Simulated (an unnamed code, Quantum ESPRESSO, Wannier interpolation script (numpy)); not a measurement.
# 1 ML Co on Nb(001), 1 substrate layers: anisotropy of the anomalous Hall effect

The moments of 1 ML Co on Nb(001), 1 substrate layers are set along different axes. Does the Hall vector follow them, and does its size change?

Program: the unnamed code. Level of theory: PBE, plane waves, spinors with spin–orbit coupling; Wannier interpolation. Results are calculated unless marked as measured.

**1. The starting structure**

The cell holds 2 atoms: 1 Nb and 1 Co. Cell: a = 3.328 Å, b = 3.328 Å, c = 15.305 Å, α = 90.0°, β = 90.0°, γ = 90.0°. pseudomorphic film on a typed substrate lattice, hard-sphere layer spacings, unrelaxed, 14 A of vacuum. Vacuum lies along c.

 

**2. Self-consistent run, the unnamed code**

Without spin–orbit coupling the anomalous Hall conductivity of a collinear magnet vanishes, so the run uses two-component states. It also sets the energy scale for the windows of the Wannier step. With the coupling on, the direction of the moments lowers the symmetry and decides which components may be finite. A path through the zone is solved too, as a test for the model.

Starting order: parallel moments, majority spin along (0.00, 0.00, 1.00).

input.yaml reads:

```yaml
crystal:
  lattice:
    - [3.3279, 0.0, 0.0]
    - [0.0, 3.3279, 0.0]
    - [0.0, 0.0, 15.305429]
  atoms:
    - { symbol: Nb, position: [0.0, 0.0, 0.457354] }
    - { symbol: Co, position: [0.5, 0.5, 0.542646], spin: 2.0, spin_axis: [0.0, 0.0, 1.0] }
kpoints:
  mp_grid: { grid: [6, 6, 1] }
  band_path:
    path: [[0.0, 0.0, 0.0], [0.0, 0.5, 0.0], [0.5, 0.5, 0.0], [0.0, 0.0, 0.0]]
    npoints: 15
scf:
  occupations: { method: fermi_dirac, width: 0.05 }
  n_extra_bands: 24
  max_iter: 120
hamiltonian:
  xc: pbe
  pseudopotentials: { kind: nc_fr }
magnetization:
  noncollinear: true
  spin_orbit: true
basis:
  ecutwfc: 1040.0
output:
  write_bands: true
  eigenvalues: true
checkpoint:
  write: ck
```

Started as:

```bash
$ dft run input.yaml --threads 2 --pin off --max-ram 6144MiB --backend cpu --events-out ev --progress --plain --runs-dir out
```

Numbers of over 12 decimals in the logs are rounded to 6 here.

Output:

```text
Warning: basis.ecutwfc = 1040 eV is below the records' recommended 1306.14654 eV, and the density's cutoff is lower with it unless basis.ecutrho_ratio is high enough to keep the records' density cutoff: compare with a run at a higher cutoff
scf.n_extra_bands = 24 over 30 filled bands (N_el = 30.0): the run solves 54 bands
Engine: dft, aarch64-unknown-linux-gnu
Pseudopotentials: kind: nc_fr
[...]
k-point 0: bands = [... 26 lower, -1.0064, -0.7785, -0.7423, -0.6756, -0.4624, 0.2253, 0.2355, 0.5238, ... 20 higher]
  k-point 1: bands = [... 26 lower, -0.8580, -0.7672, -0.6739, -0.6029, -0.4449, -0.0782, 0.4418, 0.6401, ... 20 higher]
  k-point 2: bands = [... 26 lower, -1.0623, -0.9246, -0.8238, -0.2309, 0.0151, 0.0788, 0.8113, 0.8502, ... 20 higher]
  k-point 9: bands = [... 26 lower, -0.8919, -0.8815, -0.3313, -0.3185, 0.1930, 0.3004, 0.8362, 1.3025, ... 20 higher]
[key lines of the parts left out:]
SCF converged after 35 iterations
Magnetization: |M| = 2.0406 μB,  M = (+0.0000, +0.0000, +2.0406) μB
Free energy (F): -5854.905174 eV
Fermi energy:    -0.239518 eV
```

Run time: 3.4 min. Hardware: 2 threads of Arm Neoverse V2, shared host; peak memory 1.9 GiB; 6.6 min of CPU time.

Read from the output:

* Fermi energy: -0.2395 eV
* magnetization: 2.041 μB

The run ends ferromagnetic, in the typed pattern.

The cutoff lies under the one recommended for these potentials, to save time; total energies need not be converged at it.

**3. The Wannier set**

The dense sums are done on a tight-binding model made from this coarse mesh. The frozen window covers the Fermi energy, where the model has to be best; the outer window reaches high to give the trial orbitals states to project on.

Trial orbitals: Nb 5s, Nb 5p, Nb 4d, Co 4s, Co 4p and Co 3d (36 spinor functions). The windows are counted from the Fermi energy of the run before: outer to 38.0 eV above it, frozen to 3.0 eV.

input.yaml, the sections that differ from step 2:

```yaml
kpoints:
  mp_grid: { grid: [6, 6, 1] }
checkpoint:
  read: ck
  post_process_only: true
output:
  wannier:
    kmesh: [4, 4, 1]
    projections:
      - { species: Nb, l: s, shell: 5 }
      - { species: Nb, l: p, shell: 5 }
      - { species: Nb, l: d, shell: 4 }
      - { species: Co, l: s, shell: 4 }
      - { species: Co, l: p, shell: 4 }
      - { species: Co, l: d, shell: 3 }
    seedname: w
    disentanglement:
      window: [-5.18, 37.76]
      frozen_window: [-5.18, 2.76]
      conv_tol: 1.0e-07
      mix: 1.0
    minimise: true
    conv_tol: 1.0e-05
    max_iter: 1500
    write_tb: true
    ahc: { kmesh: [16, 16, 1], sigma_tolerance_s_per_cm: 10.0 }
# crystal, scf, hamiltonian, magnetization, basis: as in step 2
```

Output:

```text
[...]
Nb: the file doesn't list 5p, so it is added from the neutral free atom
Co: the file doesn't list 4p, so it is added from the neutral free atom
[...]
Crystal: 2 atoms, lattice volume = 169.506 Å³
Basis set: ecut = 1040 eV, 12929 PW (Γ)
Bands: 54, of which v1, the nominal top of the filled ones, is band 30 counted from 1 (29 counted from 0)
Symmetry: 4 space group operations + 4 with time reversal
[...]
WARN: <dir> 20 periodic images of 20 elements of H(R) lie 4.88e-4 to 1.95e-3 Å beyond their element's nearest image, near the 9.77e-4 Å window within which an element is shared among its images; whether they share it moves the interpolated H(k) by 4.5e-3 eV (Frobenius norm, root mean square over the Brillouin zone); at the model's own mesh points H(k) does not change
[key lines of the parts left out:]
Magnetization: |M| = 2.0406 μB,  M = (-0.0000, +0.0000, +2.0406) μB
Free energy (F): -5854.905174 eV
Fermi energy:    -0.239518 eV
```

Run time: 8.6 min. Hardware: 2 threads; peak memory 3.4 GiB.

Read from the output:

| Quantity | Value |
| --- | --- |
| gauge-invariant spread | 31.82 Å² |
| total spread | 38.67 Å² |
| line searches of the spread | 59 |
| subspace iterations | 837 |
| mean miss of frozen states between mesh points | 0.01399 eV |

The run warns that some states missed the solver's threshold; the test on the path below shows whether that reached the model.

**4. Sums over the zone**

The Berry curvature peaks sharply where spin–orbit coupling splits states near the Fermi energy, so the sum is repeated on finer meshes, and a temperature smooths the occupation step.

A script picks the subspace from the projections, lowers the spread by a short descent, and takes spin and orbital operators from the orthonormalised projections. Pairs of states closer than 0.02 eV are damped in the spin and orbital sums (the key broadening serves the optics alone). Meshes are rounded to multiples of the Wannier mesh, and the results are averaged over the point group, which imposes its zeros and equalities. The tops of the windows are set anew from the energies on the Wannier mesh. The cell holds 15.3 Å along the normal, vacuum included. Logs give S/cm of that cell; tables and results give the sheet's conductance, and components with a current or field along the normal have no meaning. The axis is that of the majority spin, which the programs print as a positive magnetization.

berry.in reads:

```
seed = w
model = projections
fermi_energy = -0.23952
temperature = 300
threads = 2
electrons = 14
moments = -0.000 -0.000 0.260  -0.000 0.000 1.374
meshes = 48 48 1  104 104 1  156 156 1
reduce_mesh = true
outer_window = -5.18 37.57
frozen_window = -5.18 2.76
subspace_iterations = 15
spread_steps = 150
start = atomic
broadening = 0.2
plane = -0.5 -0.5 -0.0  1 0 0  0 1 0
plane_points = 61
node_window = 0.2
node_mesh = 14
tight_binding_limit = true
bands_file = bands.tsv
path = 0 0 0  0 0.5 0  0.5 0.5 0  0 0 0
check_window = 1.5
```

Started as:

```bash
$ python berry.py berry.in
```

Output:

```text
Wannier interpolation of Berry-phase quantities

 bands 227, functions 36, k-points 16 (4 4 1), neighbours 6
 states in the outer window: 176 to 210; frozen: 20 to 24
 subspace: Omega_I = 32.1196 A^2 after 15 iterations; least singular value of the projections 9.13e-02; spread descent 45 steps; share on the trial orbitals 0.9504
 total spread 44.6804 A^2
   n      centre (A)                     spread (A^2)
   1    0.0000    0.0000    7.8902     1.2615
   2    0.0000    0.0000    7.8850     1.2545
   3    0.0000    0.0000    5.6393     1.9029
   4    0.0000    0.0000    5.6594     1.7796
   5    0.0000    0.0000    6.3812     2.0424
   6    0.0000    0.0000    6.4029     2.0302
[...]
sums are averaged over 8 operations of the point group (4 with time reversal)
 Fermi level of the model for 14 electrons at 300 K: -0.2555 eV (-16 meV from the typed one)

 bands on the path within 1.5 eV of the Fermi level: miss against the run's own, r.m.s. 17.0 meV, largest 123 meV (1067 levels)
 model ready after 7 s

 anomalous Hall conductivity at the Fermi level (S/cm)
   mesh            T = 0: yz          zx          xy    |  T: yz          zx          xy       seconds   points summed
   48   48    1          0.0         0.0       322.5  |         0.0         0.0       260.5       2.7      2304
  104  104    1          0.0         0.0       303.2  |         0.0         0.0       244.1       2.0      1680
  156  156    1          0.0         0.0       157.0  |         0.0         0.0       243.4       3.9      3360
 mesh 48 48 1: spin Hall z:xy x:yz y:zx     -91.4      -0.2      -8.8; orbital    1432.8     -55.0     786.5; Nernst   0.000   0.000  -1.692
 mesh 104 104 1: spin Hall z:xy x:yz y:zx     -80.7      -0.2      -8.8; orbital    1438.0     -55.2     793.3; Nernst   0.000   0.000  -1.460
 mesh 156 156 1: spin Hall z:xy x:yz y:zx     -80.5      -0.2      -8.8; orbital    1437.7     -55.1     792.6; Nernst   0.000   0.000  -1.467
 without the off-diagonal position elements, mesh 104 104 1, at T:         0.0         0.0       243.5
 largest part removed by the averaging on the shifted mesh 48 48 1 (noise of model and mesh): ahc 0, shc 3, ohc 77

 at the Fermi level, T = 300 K: states below 14.000, density of states 3.853 /eV a cell
 anomalous Nernst conductivity yz zx xy (A/(m K)):     0.000     0.000    -1.467
 plasma energies xx yy zz (eV):    1.367    1.367    0.000
 spin moment of the model (muB):    0.000    0.000    2.006
 orbital moment about the atoms (muB):   0.0000   0.0000   0.0688
 spin Hall conductivity ((hbar/e) S/cm); rows current, columns field
   x         0.0        0.0        0.0
             0.0        0.0       -0.2
             0.0        8.8        0.0
   y         0.0        0.0        0.2
             0.0        0.0        0.0
            -8.8        0.0        0.0
   z         0.0      -80.5        0.0
            80.5        0.0        0.0
             0.0        0.0        0.0
 orbital (atom-centred) Hall conductivity ((hbar/e) S/cm); rows current, columns field
   x         0.0        0.0        0.0
             0.0        0.0      -55.1
             0.0     -792.6        0.0
   y         0.0        0.0       55.1
             0.0        0.0        0.0
           792.6        0.0        0.0
   z         0.0     1437.7        0.0
         -1437.7        0.0        0.0
             0.0        0.0        0.0
 Berry curvature dipole D_ab:   0.0000   0.0066   0.0000  -0.0066   0.0000   0.0000   0.0000   0.0000   0.0000

[...]
curvature map on 61 x 61 points: largest |Omega| x y z (A^2)        6.1        6.1      191.9

 touching points of neighbouring bands within 0.2 eV: 0 found (0 s; the search isn't exhaustive)
    k (fractional)              lower band  E-EF (eV)  Chern number

 done after 20 s
```

Elapsed: 20 s, on 2 threads; peak memory 0.41 GiB; 31 s of CPU time.

The model follows the run's bands within 1.5 eV of the Fermi energy to 17 meV r.m.s. and 123 meV at worst, inside the 50 and 400 meV that were set as limits.

On the meshes from coarse to fine the Hall conductance at 300 K reads 1.029, 0.964 and 0.962 e²/h. The last step changes it by under 1 %, so at the Fermi energy the sum has settled for this model.

On the meshes from coarse to fine the spin Hall component z:xy at 300 K reads -0.361, -0.319 and -0.318 (hbar/e) e²/h. The last step changes it by under 1 %.

T = 300 K, mesh [156, 156, 1]. Table of anomalous Hall conductivity, xy by shift of the Fermi energy, zero at the neutral filling:

```tsv
shift of the Fermi energy (eV)	anomalous Hall conductivity, xy (e²/h)
-1.50	-0.053
-1.35	-0.27
-1.20	-0.168
-1.05	-0.936
-0.95	-1.88
-0.80	-1
-0.65	-0.927
-0.50	-0.988
-0.35	-0.644
-0.20	-0.493
-0.05	0.672
0.00	0.962
0.05	1.48
0.20	0.755
0.35	-0.193
0.50	-1.06
0.65	-0.99
0.80	-0.91
0.95	-0.185
1.05	1.24
1.20	0.791
1.35	0.768
1.50	0.422
```

T = 300 K, mesh [156, 156, 1]. The spin Hall conductivity, z:xy by shift of the Fermi energy, zero at the neutral filling:

shift of the Fermi energy (eV), spin Hall conductivity, z:xy ((hbar/e) e²/h) and a bar from the least value:
```
    -1.50      0.121 #######################
    -1.35     -0.034 ##################
    -1.20     -0.205 #############
    -1.05      0.068 ######################
    -0.95     -0.020 ###################
    -0.80     -0.258 ###########
    -0.65     -0.281 ###########
    -0.50     -0.416 ######
    -0.35      0.228 ###########################
    -0.20      0.334 ##############################
    -0.05     -0.089 #################
     0.00     -0.318 #########
     0.05     -0.619 
     0.20     -0.326 #########
     0.35      0.094 ######################
     0.50     -0.134 ###############
     0.65     -0.283 ###########
     0.80      0.059 #####################
     0.95     -0.144 ###############
     1.05      0.214 ##########################
     1.20     -0.115 ################
     1.35      0.054 #####################
     1.50     -0.013 ###################
```

**5. Self-consistent run, the unnamed code**

The moments are set along another axis, and the chain is run anew.

Starting order: parallel moments, majority spin along (1.00, 0.00, 0.00).

input.yaml, the sections that differ from step 3:

```yaml
crystal:
  lattice:
    - [3.3279, 0.0, 0.0]
    - [0.0, 3.3279, 0.0]
    - [0.0, 0.0, 15.305429]
  atoms:
    - { symbol: Nb, position: [0.0, 0.0, 0.457354] }
    - { symbol: Co, position: [0.5, 0.5, 0.542646], spin: 2.0, spin_axis: [1.0, 0.0, 0.0] }
kpoints:
  mp_grid: { grid: [6, 6, 1] }
  band_path:
    path: [[0.0, 0.0, 0.0], [0.0, 0.5, 0.0], [0.5, 0.5, 0.0], [0.0, 0.0, 0.0]]
    npoints: 15
output:
  write_bands: true
  eigenvalues: true
checkpoint:
  write: ck
# scf, hamiltonian, magnetization, basis: as in step 3
```

Started as:

```bash
$ dft run input.yaml --threads 2 --pin off --max-ram 6144MiB --backend cpu --events-out ev --progress --plain --runs-dir out
```

Output:

```text
[...]
Crystal: 2 atoms, lattice volume = 169.506 Å³
Basis set: ecut = 1040 eV, 12929 PW (Γ)
Bands: 54, of which v1, the nominal top of the filled ones, is band 30 counted from 1 (29 counted from 0)
Symmetry: 2 space group operations + 2 with time reversal
[...]
k-points: 24 of 36
[...]
k-point 0: bands = [... 26 lower, -1.0206, -0.7455, -0.7452, -0.6980, -0.4628, 0.2254, 0.2364, 0.5241, ... 20 higher]
  k-point 1: bands = [... 26 lower, -0.8616, -0.7555, -0.6616, -0.5856, -0.4363, -0.1075, 0.4124, 0.6566, ... 20 higher]
  k-point 2: bands = [... 26 lower, -1.1043, -0.9029, -0.8015, -0.2482, 0.0280, 0.0592, 0.7971, 0.8637, ... 20 higher]
  k-point 23: bands = [... 26 lower, -1.0004, -0.6366, -0.5315, -0.4641, 0.2059, 0.2607, 0.6337, 0.6354, ... 20 higher]
[key lines of the parts left out:]
SCF converged after 28 iterations
Magnetization: |M| = 2.0424 μB,  M = (+2.0424, +0.0000, +0.0000) μB
Free energy (F): -5854.905051 eV
Fermi energy:    -0.239576 eV
```

Run time: 4.6 min. Hardware: 2 threads; peak memory 1.9 GiB.

Numbers from this step:

```
Fermi energy  : -0.2396 eV
magnetization : 2.042 μB
```

The run ends ferromagnetic, in the typed pattern.

(Part 1 of 2 ends here.)

[Logs and program files are shortened in this print: banners, set-up blocks, solver, clock and traceback lines can be left out without a mark of their own.]

[Logs are printed without paths, hosts, clocks, repeated set-up lines and the standing remarks that a program may print on its own settings, such as how far it seeks lower states.]

[Hosts, paths, dates, database ids (printed as entryN), source tags and the programs' standing remarks are cut or masked in the printed files.]

[Where a cell is said to come from a database of computed structures, the database is the Materials Project.]

[Lattice constants of own cells that a recipe calls measured were typed without a cited source.]

[This study's Quantum ESPRESSO runs used version 7.5.]
